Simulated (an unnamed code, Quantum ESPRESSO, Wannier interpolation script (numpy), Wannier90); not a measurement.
# 2H PtSeTe monolayer: intrinsic spin Hall effect, part 3 of 3

How well does 2H PtSeTe monolayer turn a charge current into a spin current?

Quantum ESPRESSO and Wannier90; PBE, plane waves, spinors with spin–orbit coupling; Wannier interpolation.

So far. Step 4 (The state with spin–orbit coupling): The run, held to time reversal, converged; its Fermi energy lies at 1.62 eV on this program's zero.

## (10) Berry-phase sums

Level of this step: Wannier interpolation of PBE plane-wave DFT on spinors with spin-orbit coupling, PseudoDojo norm-conserving fully relativistic potentials; rigid bands, intrinsic parts (Wannier interpolation script (numpy)).

Now the model is summed over the zone. Several meshes show the convergence; the finer ones use the symmetry of the state to skip equivalent points.

A script takes Wannier90's subspace and gauge as they are, with no iterations of its own, and reads the exact spin matrices. Pairs of states closer than 0.02 eV are damped in the spin and orbital sums (the key broadening serves the optics alone). Meshes are rounded to multiples of the Wannier mesh, and the results are averaged over the point group, which imposes its zeros and equalities. The cell holds 16.4 Å along the normal, vacuum included. Logs give S/cm of that cell; tables and results give the sheet's conductance, and components with a current or field along the normal have no meaning.

Contents of berry.in:

```
seed = w
model = wannier90
reduce_mesh = true
fermi_energy = 1.61935
temperature = 100
threads = 4
electrons = 22
meshes = 48 48 1  108 108 1  160 160 1
outer_window = -13.01 19.18
frozen_window = -13.01 3.91
broadening = 0.2
plane = -0.5 -0.5 -0.0  1 0 0  0 1 0
plane_points = 61
node_window = 0.2
node_mesh = 14
```

On the command line:

```
$ python berry.py berry.in
```

What it wrote:

```text
Wannier interpolation of Berry-phase quantities

 bands 94, functions 28, k-points 16 (4 4 1), neighbours 8
 states in the outer window: 84 to 92; frozen: 26 to 26
 subspace: Omega_I = 33.7788 A^2 [...]; least singular value of the projections 4.00e-01; [...]; share on the trial orbitals 0.9573
 total spread 45.4906 A^2
   n      centre (A)                     spread (A^2)
   1    0.0000    0.0000    8.2000     1.9529
   2    0.0000    0.0000    8.2000     1.9529
   3    0.0000    0.0000    8.2194     1.0436
   4    0.0000    0.0000    8.2194     1.0436
   5    0.0000   -0.0038    8.2194     1.0280
   6    0.0000   -0.0038    8.2194     1.0280
[...]
sums are averaged over 12 operations of the point group (6 with time reversal)
 Fermi level of the model for 22 electrons at 100 K: 1.6685 eV (+49 meV from the typed one)
 model ready after 1 s

 anomalous Hall conductivity at the Fermi level (S/cm)
   mesh            T = 0: yz          zx          xy    |  T: yz          zx          xy       seconds   points summed
   48   48    1          0.0         0.0         0.0  |         0.0         0.0         0.0       1.3      2304
  108  108    1          0.0         0.0         0.0  |         0.0         0.0         0.0       0.8      1200
  160  160    1          0.0         0.0         0.0  |         0.0         0.0         0.0       1.4      2464
 mesh 48 48 1: spin Hall z:xy x:yz y:zx      67.0     -26.9      -0.7; orbital     752.9    -159.8      18.5; Nernst   0.000   0.000   0.000
 mesh 108 108 1: spin Hall z:xy x:yz y:zx      46.8     -24.8       6.0; orbital     763.7    -160.5      17.2; Nernst   0.000   0.000   0.000
 mesh 160 160 1: spin Hall z:xy x:yz y:zx      47.0     -24.9       4.5; orbital     763.0    -160.7      16.5; Nernst   0.000   0.000   0.000
 largest part removed by the averaging on the shifted mesh 48 48 1 (noise of model and mesh): ahc 25, shc 42, ohc 29

 at the Fermi level, T = 100 K: states below 22.000, density of states 2.598 /eV a cell
[...]
plasma energies xx yy zz (eV):    2.186    2.186    0.000
[...]
spin Hall conductivity ((hbar/e) S/cm); rows current, columns field
   x        49.8        0.0        0.0
             0.0      -49.8      -24.9
             0.0       -4.5        0.0
   y         0.0      -49.8       24.9
           -49.8        0.0        0.0
             4.5        0.0        0.0
   z         0.0       47.0        0.0
           -47.0        0.0        0.0
             0.0        0.0        0.0
 orbital (atom-centred) Hall conductivity ((hbar/e) S/cm); rows current, columns field
   x        55.1        0.0        0.0
             0.0      -55.1     -160.7
             0.0      -16.5        0.0
   y         0.0      -55.1      160.7
           -55.1        0.0        0.0
            16.5        0.0        0.0
   z         0.0      763.0        0.0
          -763.0        0.0        0.0
             0.0        0.0        0.0
 Berry curvature dipole D_ab:   0.0000  -0.0132   0.0000   0.0132   0.0000   0.0000   0.0000   0.0000   0.0000

[...]
curvature map on 61 x 61 points: largest |Omega| x y z (A^2)       38.2       37.6      629.0

 touching points of neighbouring bands within 0.2 eV: 1 found (0 s; the search isn't exhaustive)
    k (fractional)              lower band  E-EF (eV)  Chern number
   0.0000   0.0000   0.0000       19       0.178 line or unresolved

 done after 7 s
```

The job ended after 7.2 s (4 threads of Intel Xeon Platinum 8259CL at 2.50GHz (Skylake/Cascade Lake), shared host; peak memory 0.14 GiB).

Counting electrons on the dense mesh moves the Fermi energy by +49 meV from the typed one; the mesh and smearing of the self-consistent run and the miss of the model all enter. All sums of the script use the moved value.

The model follows the run's bands within 1.5 eV of the Fermi energy to 24 meV r.m.s. and 99 meV at worst, inside the 50 and 400 meV that were set as limits.

On the meshes from coarse to fine the spin Hall component z:xy at 100 K reads 0.284, 0.198 and 0.199 (hbar/e) e²/h. The last step changes it by under 1 %.

T = 100 K, mesh [160, 160, 1]. The spin Hall conductivity, z:xy by shift of the Fermi energy, zero at the neutral filling:

shift of the Fermi energy (eV), spin Hall conductivity, z:xy ((hbar/e) e²/h) and a bar from the least value:
```
    -1.50       0.31 ####
    -1.35       0.35 ####
    -1.20       0.23 ###
    -1.05       0.21 ###
    -0.95       0.21 ###
    -0.80       0.28 ###
    -0.65       0.16 ##
    -0.50       0.11 ##
    -0.35       0.27 ###
    -0.20       0.85 ##########
    -0.05       0.59 #######
     0.00       0.20 ###
     0.05       0.27 ###
     0.20       0.87 ##########
     0.35       0.57 #######
     0.50       0.70 ########
     0.65       0.94 ###########
     0.80       1.37 ###############
     0.95       2.02 ######################
     1.05       2.73 ##############################
     1.20       0.42 #####
     1.35      -0.04 
     1.50      -0.04
```

The orbital current is built from atom-centred L of all projected shells; its size, and at times its sign, hang on that choice and on the model.

T = 100 K, mesh [160, 160, 1]. The orbital Hall conductivity, z:xy by shift of the Fermi energy, zero at the neutral filling:

shift of the Fermi energy (eV), orbital Hall conductivity, z:xy ((hbar/e) e²/h) and a bar:
```
    -1.50       1.20 ######
    -1.40       1.10 ######
    -1.30       1.04 ######
    -1.20       1.11 ######
    -1.10       1.01 #####
    -1.00       0.94 #####
    -0.90       0.94 #####
    -0.80       1.13 ######
    -0.65       2.10 ###########
    -0.55       2.28 ############
    -0.45       2.38 #############
    -0.35       2.48 ##############
    -0.25       2.50 ##############
    -0.15       2.57 ##############
    -0.05       2.94 ################
     0.00       3.24 ##################
     0.05       3.51 ###################
     0.15       3.54 ###################
     0.25       3.47 ###################
     0.35       2.92 ################
     0.45       3.17 #################
     0.55       3.49 ###################
     0.65       3.82 #####################
     0.80       4.31 ########################
     0.90       4.25 #######################
     1.00       5.44 ##############################
     1.10       2.70 ###############
     1.20       0.86 #####
     1.30       0.04 
     1.40       0.03 
     1.50       0.03
```

Sign(Ω) log10(1 + |Ω|/Å²), Ω along z of the filled states over k along [1.0, 0.0, 0.0] and k along [0.0, 1.0, 0.0].

Values, 12 rows by 16 columns, each cell a mean:
```
-0.04  0.18  0.34  0.49  0.55  0.45  0.29  0.11 -0.12 -0.30 -0.44 -0.55 -0.56 -0.48 -0.36 -0.20
-0.29 -0.09  0.07  0.11  0.13  0.13  0.05  0.04 -0.09 -0.29 -0.44 -0.52 -0.53 -0.52 -0.49 -0.41
-0.50 -0.27  0.05 -0.04 -0.01 -0.28 -0.09 -0.01  0.07 -0.12 -0.43 -0.55 -0.55 -0.52 -0.54 -0.55
-0.55 -0.39  0.15 -0.04 -0.17  0.09 -0.10  0.10 -0.36  0.07 -0.05 -0.47 -0.55 -0.51 -0.51 -0.54
-0.37 -0.29  0.15  0.23 -0.17  0.44 -0.25 -0.26  0.34  0.02  0.21  0.06 -0.27 -0.37 -0.37 -0.38
-0.15 -0.11  0.06 -0.04 -0.45  0.58  0.17  0.01  0.10  0.43 -0.09 -0.23  0.10 -0.10 -0.15 -0.16
 0.16  0.15  0.10 -0.10  0.23  0.09 -0.43 -0.10 -0.01 -0.17 -0.58  0.45  0.04 -0.06  0.11  0.15
 0.38  0.37  0.37  0.27 -0.06 -0.21 -0.02 -0.34  0.26  0.25 -0.44  0.17 -0.23 -0.15  0.29  0.37
 0.54  0.51  0.51  0.55  0.47  0.05 -0.07  0.36 -0.10  0.10 -0.09  0.17  0.04 -0.15  0.39  0.55
 0.55  0.54  0.52  0.55  0.55  0.43  0.12 -0.07  0.01  0.09  0.28  0.01  0.04 -0.05  0.27  0.50
 0.41  0.49  0.52  0.53  0.52  0.44  0.29  0.09 -0.04 -0.05 -0.13 -0.13 -0.11 -0.07  0.09  0.29
 0.20  0.36  0.48  0.56  0.55  0.44  0.30  0.12 -0.11 -0.29 -0.45 -0.55 -0.49 -0.34 -0.18  0.04
```
Columns: k along [1.0, 0.0, 0.0] from -0.5 to 0.5; rows upwards: k along [0.0, 1.0, 0.0] from -0.5 to 0.5.

## (11) What came out

| Item | Value |
| --- | --- |
| spin Hall conductivity z:xy (spin:current,field) at 100 K | 0.199 (hbar/e) e²/h |
| orbital Hall conductivity z:xy at 100 K, atom-centred L of all projected shells | 3.24 (hbar/e) e²/h |
| Wannier functions | 28, miss along the path 24 meV r.m.s. near the Fermi energy |

In words: The spin Hall conductivity z:xy is 0.199 (hbar/e) e²/h. In doubt: the spin Hall value (on the coarsest mesh the averaging over the point group removed a part that isn't small against it; on a common mesh the model from a second program gives 0.0611 against 0.199 for one component). The curvature is concentrated in small spots (up to 629 Å² on the map), which is why the sums need dense meshes. Only the intrinsic part is computed; wherever there are carriers, scattering adds side-jump and skew parts of either sign.

[Logs and program files are shortened in this print: banners, set-up blocks, solver, clock and traceback lines can be left out without a mark of their own.]

[Logs are printed without paths, hosts, clocks, repeated set-up lines and the standing remarks that a program may print on its own settings, such as how far it seeks lower states.]

[Hosts, paths, dates, database ids (printed as entryN), source tags and the programs' standing remarks are cut or masked in the printed files.]

[Where a cell is said to come from a database of computed structures, the database is the Materials Project.]

[Lattice constants of own cells that a recipe calls measured were typed without a cited source.]

[This study's Quantum ESPRESSO runs used version 7.5.]
